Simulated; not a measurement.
# Electron–phonon scattering in V3AuC antiperovskite, part 2 of 3

Aim: how strongly do electrons couple to phonons in V3AuC antiperovskite, and what resistivity does that give?

DFT PBE, scalar-relativistic, plane waves, PAW.

So far. Step 2 (Relaxation): The largest force is now zero by symmetry and the largest stress component 0.0036 GPa, small enough for phonons. The relaxed cell has a = 4.000 Å (conventional setting).

The structure was built from a prototype and need not be the compound's stable phase.

## 3. Phonons by linear response: q 2×2×2, k 4×4×4

Couplings are defined for a stable lattice alone, so phonons come first.

Contents of input.yaml:

```yaml
crystal:
  lattice:
    - [3.9998792049, 0.0, 0.0]
    - [0.0, 3.9998792049, 0.0]
    - [0.0, 0.0, 3.9998792049]
  atoms:
    - { symbol: Au, position: [0.0, 0.0, 0.0] }
    - { symbol: V, position: [0.5, 0.5, 0.0] }
    - { symbol: V, position: [0.5, 0.0, 0.5] }
    - { symbol: V, position: [0.0, 0.5, 0.5] }
    - { symbol: C, position: [0.5, 0.5, 0.5] }
kpoints:
  mp_grid: { grid: [4, 4, 4] }
hamiltonian:
  xc: pbe
scf:
  occupations: { method: methfessel_paxton, width: 0.2 }
output:
  eigenvalues: true
phonons:
  method: dfpt
  qmesh: [2, 2, 2]
  temperatures: { t_max: 1000, t_step: 50 }
  qpath:
    path:
      - [[0.0, 0.0, 0.0], [0.0, 0.5, 0.0], [0.5, 0.5, 0.0], [0.0, 0.0, 0.0], [0.5, 0.5, 0.5], [0.0, 0.5, 0.0]]
      - [[0.5, 0.5, 0.5], [0.5, 0.5, 0.0]]
    npoints: 10
```

Command:

```sh
$ dft run input.yaml --threads 4 --pin off --max-ram 16384MiB --backend cpu --events-out ev --progress --plain --runs-dir out
```

Numbers of over 12 decimals in the logs are rounded to 6 here.

What it wrote:

```text
[...]
Crystal: 5 atoms, lattice volume = 63.994 Å³
Basis set: ecut = 420 eV, 1237 PW (Γ), exchange–correlation on 54×54×54 points (8 copies of the dense FFT grid, shifted against one another)
Bands: 38, of which v1, the nominal top of the filled ones, is band 31 counted from 1 (30 counted from 0)
Symmetry: 48 space group operations
k-points: 10 of 64
[...]
SCF iter   1: F=—  HF=-22138.975891 eV  |F-HF|=—  |Δ(HF+E_count)|=         —  Δρ=1.01e-2  dr2=6.12e-2  ethr=1.77e-3  ⟨swp⟩=4.3  Hψ=1131  notcnv=0
[...]
SCF iter  10: F=-22138.963598 eV  HF=-22138.963598 eV  |F-HF|=0.00e0  |Δ(HF+E_count)|=    0.00e0  S|Δr|=    0.00e0  Δρ=8.19e-8  dr2=3.50e-12  ethr=1.00e-12  ⟨swp⟩=5.3  Hψ=1499  notcnv=0
SCF 1 converged in 10 iterations: F = -22138.963598 eV  dr2 = 3.50e-12
[...]
SCF iter   1: F=—  HF=-22138.963597 eV  |F-HF|=—  |Δ(HF+E_count)|=         —  Δρ=7.32e-7  dr2=3.68e-10  ethr=5.50e-8  ⟨swp⟩=3.4  Hψ=2146  notcnv=0
eigensolver tolerance schedule: the retry pair's looser diagonalisation over-reported the residual by 92729.46 of it (diagonalisation noise at an unbounded share of the residual, at the tolerance the schedule requests for it); recorded, not acted on — ethr = c·dr2/N_el stays at c = 1.0e-1
[...]
SCF iter   2: F=—  HF=-22138.963598 eV  |F-HF|=—  |Δ(HF+E_count)|=   8.86e-7  S|Δr|=    0.00e0  Δρ=4.99e-7  dr2=1.70e-10  ethr=1.00e-12  ⟨swp⟩=3.5  Hψ=1001  notcnv=0
[...]
SCF iter   5: F=-22138.963598 eV  HF=-22138.963598 eV  |F-HF|=7.28e-12  |Δ(HF+E_count)|=  7.28e-12  S|Δr|=    0.00e0  Δρ=9.30e-8  dr2=5.82e-12  ethr=1.00e-12  ⟨swp⟩=2.0  Hψ=566  notcnv=0
SCF 2 converged in 5 iterations: F = -22138.963598 eV  dr2 = 5.82e-12
phonons: the bands overlap, so this run is a metal and interpolates without the dipole-dipole term. If the crystal is really an insulator or semiconductor, its LO-TO splitting is missing
NSCF: frozen V_eff on 10 k-points
[...]
DFPT response loops at q = (0, 0, 0) (fractional): preconditioner auto → Kerker (q_TF=auto, 2.714 Å⁻¹) (partly filled bands, converged f_vac=0.000); β = 1.00, the filter's whole step (`scf.mixing.beta` (0.50) is not read by the response loops under this deck's `scf.mixing.preconditioner`; to damp them name `kerker` or `kerker_dos`, under which they read `scf.mixing.beta`, and type it under 1.00, their step now; both keys bind the ground state too); Broyden in place of MSR1
[...]
SCF converged after 10 iterations
Stability not checked: this state was not tested for a lower state beside it, because cold or Methfessel-Paxton smearing, or corrected tetrahedra, fill the levels in a way that the test cannot read (fill_not_monotonic; see scf.lower_state_search)
Free energy (F): -22138.963598 eV
[...]
Internal energy: -22138.957665 eV  (E = F + TS)
E sigma→0 (E₀):  -22138.962115 eV
Entropy (-TS):   -0.005933 eV (-1.187 meV/atom)
Fermi energy:    17.346367 eV
[...]
--- Band table (eV; the first three rows and the last of 10) ---
  k-point 0: bands = [... 27 lower, 15.9860, 15.9860, 17.2204, 17.2204, 18.7237, 18.7237, 18.9257, 18.9257, ... 3 higher]
  k-point 1: bands = [... 27 lower, 16.1124, 16.1124, 16.4689, 17.4261, 18.0626, 18.4071, 18.4071, 18.6326, ... 3 higher]
  k-point 2: bands = [... 27 lower, 15.6227, 15.8826, 15.8826, 17.5062, 17.8540, 18.2103, 18.2103, 18.3599, ... 3 higher]
  k-point 9: bands = [... 27 lower, 17.0342, 17.0342, 17.1163, 17.1163, 17.1163, 18.2093, 18.2093, 18.2093, ... 3 higher]
--- Phonons (Γ-DFPT): 4 representative perturbations + reference (Σ response iterations 13) ---
  ASR residual: 6.391e-5 → 0.000e0 eV/Å²; symmetrization residual: 3.714e-6 eV/Å²
  ASR residual per site (eV/Å²): 2.98e-5 2.85e-5 2.85e-5 2.85e-5 6.39e-5
  Γ frequencies (cm⁻¹): 0.00 0.00 0.00 143.34 143.34 143.34 227.76 227.76 227.76 249.09 249.09 249.09 729.87 729.87 729.87
--- Phonons (arbitrary-q DFPT): 4 irreducible q on the 2×2×2 mesh ---
  q = [0.0000, 0.0000, 0.0000] (star 1, of the zone-centre solve; hermiticity 2.79e-7, symmetrization 1.50e-12): -0.00 -0.00 0.00 143.34 143.34 143.34 227.76 227.76 227.76 249.09 249.09 249.09 729.87 729.87 729.87
  q = [0.0000, 0.0000, -0.5000] (star 3, 9 solved perturbations in 216 linear systems a pass and spin channel, the states on 27 of 64 k-point pairs; hermiticity 3.94e-7, symmetrization 2.06e-11): 93.57 93.57 97.57 113.78 113.78 189.03 196.45 196.45 226.62 226.62 238.66 349.03 691.88 730.77 730.77
[...]
sum rule: each row above includes the acoustic sum rule's correction from the zone centre's row sums; it moved no ω² by more than (1.20 cm⁻¹)²
  mesh force constants: q→R imaginary residual 4.81e-18; ASR residual 6.391e-5 → 0.000e0 eV/Å²; symmetrization residual 1.776e-14 eV/Å²
  interpolated dispersion: 62 rows × 15 modes
  density of states and harmonic sums: on the 16×16×16 q-mesh, interpolated from the force constants of a 2×2×2 supercell (no non-analytic term)
  largest difference from the sums on the solved wave vectors: F 5.69e-2 eV, S 8.91e-5 and C_V 3.22e-5 eV/K
  zero-point energy: 0.268781 eV/cell   skipped modes (ω ≤ 0): 3   left out of the sums: 4.88e-5 of the cell's modes: C_V's classical limit lies that fraction below 3 k_B per atom; for a crystal, a wire or a layer, F and S can be off by more, and a phonons.interpolated_qmesh denser along its periods is the remedy for the sampling
```

Wall time 75 s (4 threads of Arm Neoverse V1, shared host); peak memory 0.6 GiB; 4.6 min of CPU time.

Reading the cycles: dr2 is the Hartree energy of the density residual (eV), the measure of convergence; HF is the Harris–Foulkes estimate of the energy, which meets the free energy F at convergence.

Numbers from this step:

```
zero point energy                                                              : 0.2688 eV/cell
share of imaginary modes in the plain interpolation between solved wavevectors : 0
highest frequency, solved or plainly interpolated                              : 730.8 cm⁻¹
Debye temperature (second moment)                                              : 676 K
```

Solved on the 2×2×2 mesh alone; all other wavevectors are interpolated. Phonon branches along the path, in cm⁻¹:

```
    point  branch 1  branch 2  branch 3  branch 4  branch 12  branch 13  branch 14  branch 15
        Γ         0         0         0       143        249        730        730        730
  halfway        52        52        84       136        287        712        730        730
        X        94        94        98       114        349        692        731        731
  halfway        88        92       101       111        345        688        710        723
        M        84        84       108       112        356        683        683        715
  halfway        70        70        98       129        284        711        712        726
        Γ         0         0         0       143        249        730        730        730
  halfway        81        81       104       150        291        708        708        710
        R        86        86        86        96        399        684        684        684
  halfway        91        94        96       136        349        686        705        707
        X        94        94        98       114        349        692        731        731
jump to R        86        86        86        96        399        684        684        684
  halfway        89        89       103       116        371        684        684        702
        M        84        84       108       112        356        683        683        715
```

Among the solved wavevectors the lowest mode, translations apart, is 84.5 cm⁻¹, so these are real on this k mesh.

## 4. Resistivity: q 2×2×2, k 4×4×4, scattering 8×8×8

A first run on coarse meshes.

input.yaml: that of step 3 with these lines changed.

```diff
@@ -28 +28,6 @@
     npoints: 10
+  electrical_resistivity:
+    mesh: [8, 8, 8]
+    temperatures: [20.0, 50.0, 77.0, 100.0, 150.0, 200.0, 300.0, 400.0, 600.0, 800.0]
+  superconductivity: { mesh: [8, 8, 8], eliashberg_equations: false }
+  electron_occupations: "off"
```

What it wrote:

```text
[...]
Crystal: 5 atoms, lattice volume = 63.994 Å³
Basis set: ecut = 420 eV, 1237 PW (Γ), exchange–correlation on 54×54×54 points (8 copies of the dense FFT grid, shifted against one another)
Bands: 38, of which v1, the nominal top of the filled ones, is band 31 counted from 1 (30 counted from 0)
Symmetry: 48 space group operations
k-points: 10 of 64
[...]
SCF iter   1: F=—  HF=-22138.975891 eV  |F-HF|=—  |Δ(HF+E_count)|=         —  Δρ=1.01e-2  dr2=6.12e-2  ethr=1.77e-3  ⟨swp⟩=4.3  Hψ=1131  notcnv=0
[...]
SCF iter  10: F=-22138.963598 eV  HF=-22138.963598 eV  |F-HF|=0.00e0  |Δ(HF+E_count)|=    0.00e0  S|Δr|=    0.00e0  Δρ=8.19e-8  dr2=3.50e-12  ethr=1.00e-12  ⟨swp⟩=5.3  Hψ=1499  notcnv=0
SCF 1 converged in 10 iterations: F = -22138.963598 eV  dr2 = 3.50e-12
[...]
SCF iter   5: F=-22138.963598 eV  HF=-22138.963598 eV  |F-HF|=7.28e-12  |Δ(HF+E_count)|=  7.28e-12  S|Δr|=    0.00e0  Δρ=9.30e-8  dr2=5.82e-12  ethr=1.00e-12  ⟨swp⟩=2.0  Hψ=566  notcnv=0
SCF 2 converged in 5 iterations: F = -22138.963598 eV  dr2 = 5.82e-12
[...]
SCF iter   1: F=—  HF=-22138.975891 eV  |F-HF|=—  |Δ(HF+E_count)|=         —  Δρ=1.01e-2  dr2=6.12e-2  ethr=1.77e-3  ⟨swp⟩=4.3  Hψ=1131  notcnv=0
[...]
SCF iter  10: F=-22138.963598 eV  HF=-22138.963598 eV  |F-HF|=7.28e-12  |Δ(HF+E_count)|=    0.00e0  S|Δr|=    0.00e0  Δρ=8.14e-8  dr2=3.44e-12  ethr=1.00e-12  ⟨swp⟩=2.8  Hψ=742  notcnv=0
SCF 3 converged in 10 iterations: F = -22138.963598 eV  dr2 = 3.44e-12
[...]
SCF converged after 10 iterations
[...]
Free energy (F): -22138.963598 eV
[...]
Internal energy: -22138.957665 eV  (E = F + TS)
E sigma→0 (E₀):  -22138.962115 eV
Entropy (-TS):   -0.005933 eV (-1.187 meV/atom)
Fermi energy:    17.346367 eV
[...]
--- Band table (eV; the first three rows and the last of 10) ---
  k-point 0: bands = [... 27 lower, 15.9860, 15.9860, 17.2204, 17.2204, 18.7237, 18.7237, 18.9257, 18.9257, ... 3 higher]
  k-point 1: bands = [... 27 lower, 16.1124, 16.1124, 16.4689, 17.4261, 18.0626, 18.4071, 18.4071, 18.6326, ... 3 higher]
  k-point 2: bands = [... 27 lower, 15.6227, 15.8826, 15.8826, 17.5062, 17.8540, 18.2103, 18.2103, 18.3599, ... 3 higher]
  k-point 9: bands = [... 27 lower, 17.0342, 17.0342, 17.1163, 17.1163, 17.1163, 18.2093, 18.2093, 18.2093, ... 3 higher]
[...]
ASR residual: 6.470e-5 → 0.000e0 eV/Å²; symmetrization residual: 5.546e-7 eV/Å²
  ASR residual per site (eV/Å²): 3.24e-5 2.74e-5 2.74e-5 2.74e-5 6.47e-5
[...]
--- Phonons (arbitrary-q DFPT): 4 irreducible q on the 2×2×2 mesh ---
[...]
interpolated dispersion: 62 rows × 15 modes
[...]
--- Electrical resistivity: potentials and phonons of a 2×2×2 supercell ---
  scattering by harmonic phonons alone, with no dipole-dipole term; scattering by other electrons, impurities, surfaces and spin disorder is left out, and so is spin–orbit coupling
  the resistivity is that of a variational response, whose dependence on the energy is improved iteratively
  at the Fermi level of each mesh (of a tensor a third of its trace):
           mesh   spin    states/(eV spin)  plasma energy (eV)         λ      λ_tr    ħω_log (meV)
          8×8×8                     1.5560              2.8291    0.2117    0.2244          18.467
          4×4×4                     1.3842              2.3411    0.1908    0.2318          16.923
  resistivity on the deck's mesh, µΩ·cm:
     T (K)       trace/3  mesh converged            xx            yy            zz    lowest order   relaxation time
     20.00     3.7499e-2              no     3.7500e-2     3.7499e-2     3.7499e-2       7.4306e-2         4.7358e-2
     50.00      1.2583e0              no      1.2583e0      1.2583e0      1.2583e0        1.6406e0          1.2961e0
     77.00      3.7483e0              no      3.7483e0      3.7483e0      3.7483e0        4.2925e0          3.6967e0
    100.00      6.4068e0              no      6.4068e0      6.4068e0      6.4068e0        6.9615e0          6.2170e0
    150.00      1.2663e1              no      1.2663e1      1.2663e1      1.2663e1        1.3148e1          1.2126e1
    200.00      1.8983e1              no      1.8983e1      1.8983e1      1.8983e1        1.9505e1          1.8096e1
    300.00      3.1619e1              no      3.1619e1      3.1619e1      3.1619e1        3.2611e1          3.0035e1
    400.00      4.4403e1              no      4.4403e1      4.4403e1      4.4403e1        4.6330e1          4.2127e1
    600.00      7.0804e1              no      7.0804e1      7.0804e1      7.0804e1        7.5728e1          6.7206e1
    800.00      9.8465e1              no      9.8465e1      9.8465e1      9.8465e1        1.0750e2          9.3675e1
  mean free path at 20 K (of a tensor a third of its trace): 5918 nm by what each carries, 4214 by the Fermi surface alone
  Hall coefficient in a weak field at 20 K (a third of the trace): -4.856e-10 m³/C (how far it moves between the two finest meshes is not known); by each state's relaxation time: -1.269e-10 m³/C; by a constant relaxation time: -7.268e-11 m³/C
[...]
the resistivity times a path that all electrons share, by the Fermi surface of the deck's mesh alone (a third of the trace): 1.580e-15 Ω·m²
  not converged in the mesh (λ; λ_tr; the resistivity at 20 K by 34.54 %; the resistivity at 50 K by 62.14 %; the resistivity at 77 K by 58.48 %; the resistivity at 100 K by 55.15 %; the resistivity at 150 K by 52.03 %; the resistivity at 200 K by 51.76 %; the resistivity at 300 K by 53.23 %; the resistivity at 400 K by 53.71 %; the resistivity at 600 K by 52.79 %; the resistivity at 800 K by 49.29 %): between neighb [...]
  vibrations of 8 cells: unjudged by the run; compare a larger repeat
  the changes of the potential over all sites missed a rigid shift's by 0.00 % (the site terms' by 0.01 %)
  between the force constants' wavevectors the phonons are obtained by Fourier interpolation alone: phonons.electron_occupations is off
--- Superconductivity: potentials and phonons of a 2×2×2 supercell ---
  pairing by harmonic phonons, in the closed forms alone; spin fluctuations are left out, and so is spin–orbit coupling
           mesh         λ    ħω_log (meV)  μ* declared at (meV)
          8×8×8    0.2117          18.467               26.160
          4×4×4    0.1908          16.923               23.851
  λ by the species' shares of the modes' patterns: Au 0.0647, V 0.1355, C 0.0115
  transition temperature on the deck's mesh (K), isotropic and anisotropic, restricted to the Fermi surface (FSR) and over the full bandwidth (FBW), and the last with the density of states resolved in a narrower window:
        μ*   McMillan   Allen–Dynes      iso. FSR      iso. FBW    aniso. FSR    aniso. FBW  narrow window
      0.08      0.005         0.005             -             -             -             -              -
      0.10      0.001         0.001             -             -             -             -              -
      0.12      0.000         0.000             -             -             -             -              -
      0.13      0.000         0.000             -             -             -             -              -
      0.14      0.000         0.000             -             -             -             -              -
      0.16      0.000         0.000             -             -             -             -              -
      0.20          -             -             -             -             -             -              -
  not judged without the Eliashberg equations: between neighbouring meshes, the two finest first, λ moves by 9.88 %
  vibrations of 8 cells: unjudged by the run; compare a larger repeat
[...]
```

The job ended after 2.1 min (4 threads; peak memory 0.87 GiB; 7.3 min of CPU time).

This step gave:

```
resistivity at 300 K                 : 31.62 μΩ cm
coupling constant λ                  : 0.2117
density of states at the Fermi level : 1.556 states/eV a spin and cell
log mean phonon energy ħω_log        : 18.47 meV
transport coupling constant λ_tr     : 0.2244, 0.2244, 0.2244 (xx, yy, zz)
Drude plasma energy                  : 2.829, 2.829, 2.829 eV (xx, yy, zz)
resistivity times mean free path     : 15.8, 15.8, 15.8 × 10⁻¹⁶ Ω m² (xx, yy, zz)
second-moment phonon energy ħω₂      : 26.16 meV
```

Some points of the scattering mesh along the symmetry lines, up to three branches each (those of largest λ), at most 39 rows; the frequencies are those of the scattering step, which can differ from the solved and plainly interpolated ones; single rows converge slowly. Mode couplings:

```
   q1     q2     q3  branch  ħω (meV)     λ_q  half width (meV)
0.125    0.5      0       2     11.74  0.0442            0.0298
0.125    0.5      0       4     13.99  0.0574             0.055
0.125    0.5      0       5     18.91  0.0377            0.0658
 0.25   0.25      0       1      8.64  0.0439             0.016
 0.25   0.25      0       6     23.39  0.0239            0.0638
 0.25   0.25      0      10     31.13  0.0363             0.172
0.375  0.375  0.375       1     11.29  0.0286            0.0178
0.375  0.375  0.375       2     11.29  0.0286            0.0178
0.375  0.375  0.375       6     14.51  0.0264            0.0272
    0    0.5      0       3      12.1  0.0886            0.0634
    0    0.5      0       4     14.11   0.113              0.11
    0    0.5      0       5     14.11   0.113              0.11
  0.5    0.5      0       1     10.48  0.0681            0.0366
  0.5    0.5      0       2     10.48  0.0681            0.0366
  0.5    0.5      0       4     13.95   0.236             0.224
```

By its own test the run is not converged in the mesh. λ = 0.212 and 31.6 μΩ cm at 300 K. The run's own test puts 53 % between its two finest meshes on the component of the resistivity at 300 K that moves most, so it is not converged. By the run's own test λ moves by 10 % between its two finest scattering meshes.

## 5. Electron–phonon run: q 2×2×2, k 6×6×6, scattering 8×8×8

The next rung changes the k mesh of the density and its response; the phonon self-energy between the q points, now taken in.

input.yaml: that of step 4 with these lines changed.

```diff
@@ -12,3 +12,3 @@
 kpoints:
-  mp_grid: { grid: [4, 4, 4] }
+  mp_grid: { grid: [6, 6, 6] }
 hamiltonian:
@@ -31,3 +31,2 @@
     temperatures: [20.0, 50.0, 77.0, 100.0, 150.0, 200.0, 300.0, 400.0, 600.0, 800.0]
-  superconductivity: { mesh: [8, 8, 8], eliashberg_equations: false }
-  electron_occupations: "off"
+  superconductivity: { mesh: [8, 8, 8] }
```

What it wrote:

```text
[...]
Crystal: 5 atoms, lattice volume = 63.994 Å³
Basis set: ecut = 420 eV, 1237 PW (Γ), exchange–correlation on 54×54×54 points (8 copies of the dense FFT grid, shifted against one another)
Bands: 38, of which v1, the nominal top of the filled ones, is band 31 counted from 1 (30 counted from 0)
Symmetry: 48 space group operations
k-points: 20 of 216
[...]
not converged in the mesh (λ): between neighbouring meshes, the two finest first, λ moves by 10.01 % and the anisotropic transition temperature over the full bandwidth at μ* = 0.13 by nothing (neither mesh has one); converged means that the two finest part by at most 2.00 % and 5.00 %
  vibrations of 8 cells: unjudged by the run; compare a larger repeat
[...]
[key lines of the parts left out:]
SCF converged after 10 iterations
Free energy (F): -22138.965206 eV
Fermi energy:    17.367637 eV
```

The job ended after 5.6 min (4 threads; peak memory 3.2 GiB; 21 min of CPU time).

Numbers from this step:

| Property | Result |
| --- | --- |
| zero point energy | 0.2701 eV/cell |
| highest frequency, solved or plainly interpolated | 731.0 cm⁻¹ |
| Debye temperature (second moment) | 678 K |
| resistivity at 300 K | 30.76 μΩ cm |
| coupling constant λ | 0.2082 |
| density of states at the Fermi level | 1.57 states/eV a spin and cell |
| log mean phonon energy ħω_log | 19.22 meV |
| transport coupling constant λ_tr | 0.2212, 0.2212, 0.2212 (xx, yy, zz) |
| Drude plasma energy | 2.848, 2.848, 2.848 eV (xx, yy, zz) |
| resistivity times mean free path | 15.62, 15.62, 15.62 × 10⁻¹⁶ Ω m² (xx, yy, zz) |
| second-moment phonon energy ħω₂ | 26.63 meV |

By its own test the run is not converged in the mesh. λ = 0.208 and 30.8 μΩ cm at 300 K, against 0.212 and 31.6 in the run with q 2×2×2, k 4×4×4, scattering 8×8×8 (-1.7 % and -2.7 %). The run's own test puts 51 % between its two finest meshes on the component of the resistivity at 300 K that moves most, more than that change; on the next coarser mesh the mean ρ changes by -4.0 % between the two runs, against -2.7 % on the finest. By the run's own test λ moves by 10 % between its two finest scattering meshes.

[end of part 2 of 3]

[Logs are printed without paths, hosts, clocks, repeated set-up lines and the standing remarks that a program may print on its own settings, such as how far it seeks lower states.]

[Hosts, paths, dates, database ids (printed as entryN), source tags and the programs' standing remarks are cut or masked in the printed files.]
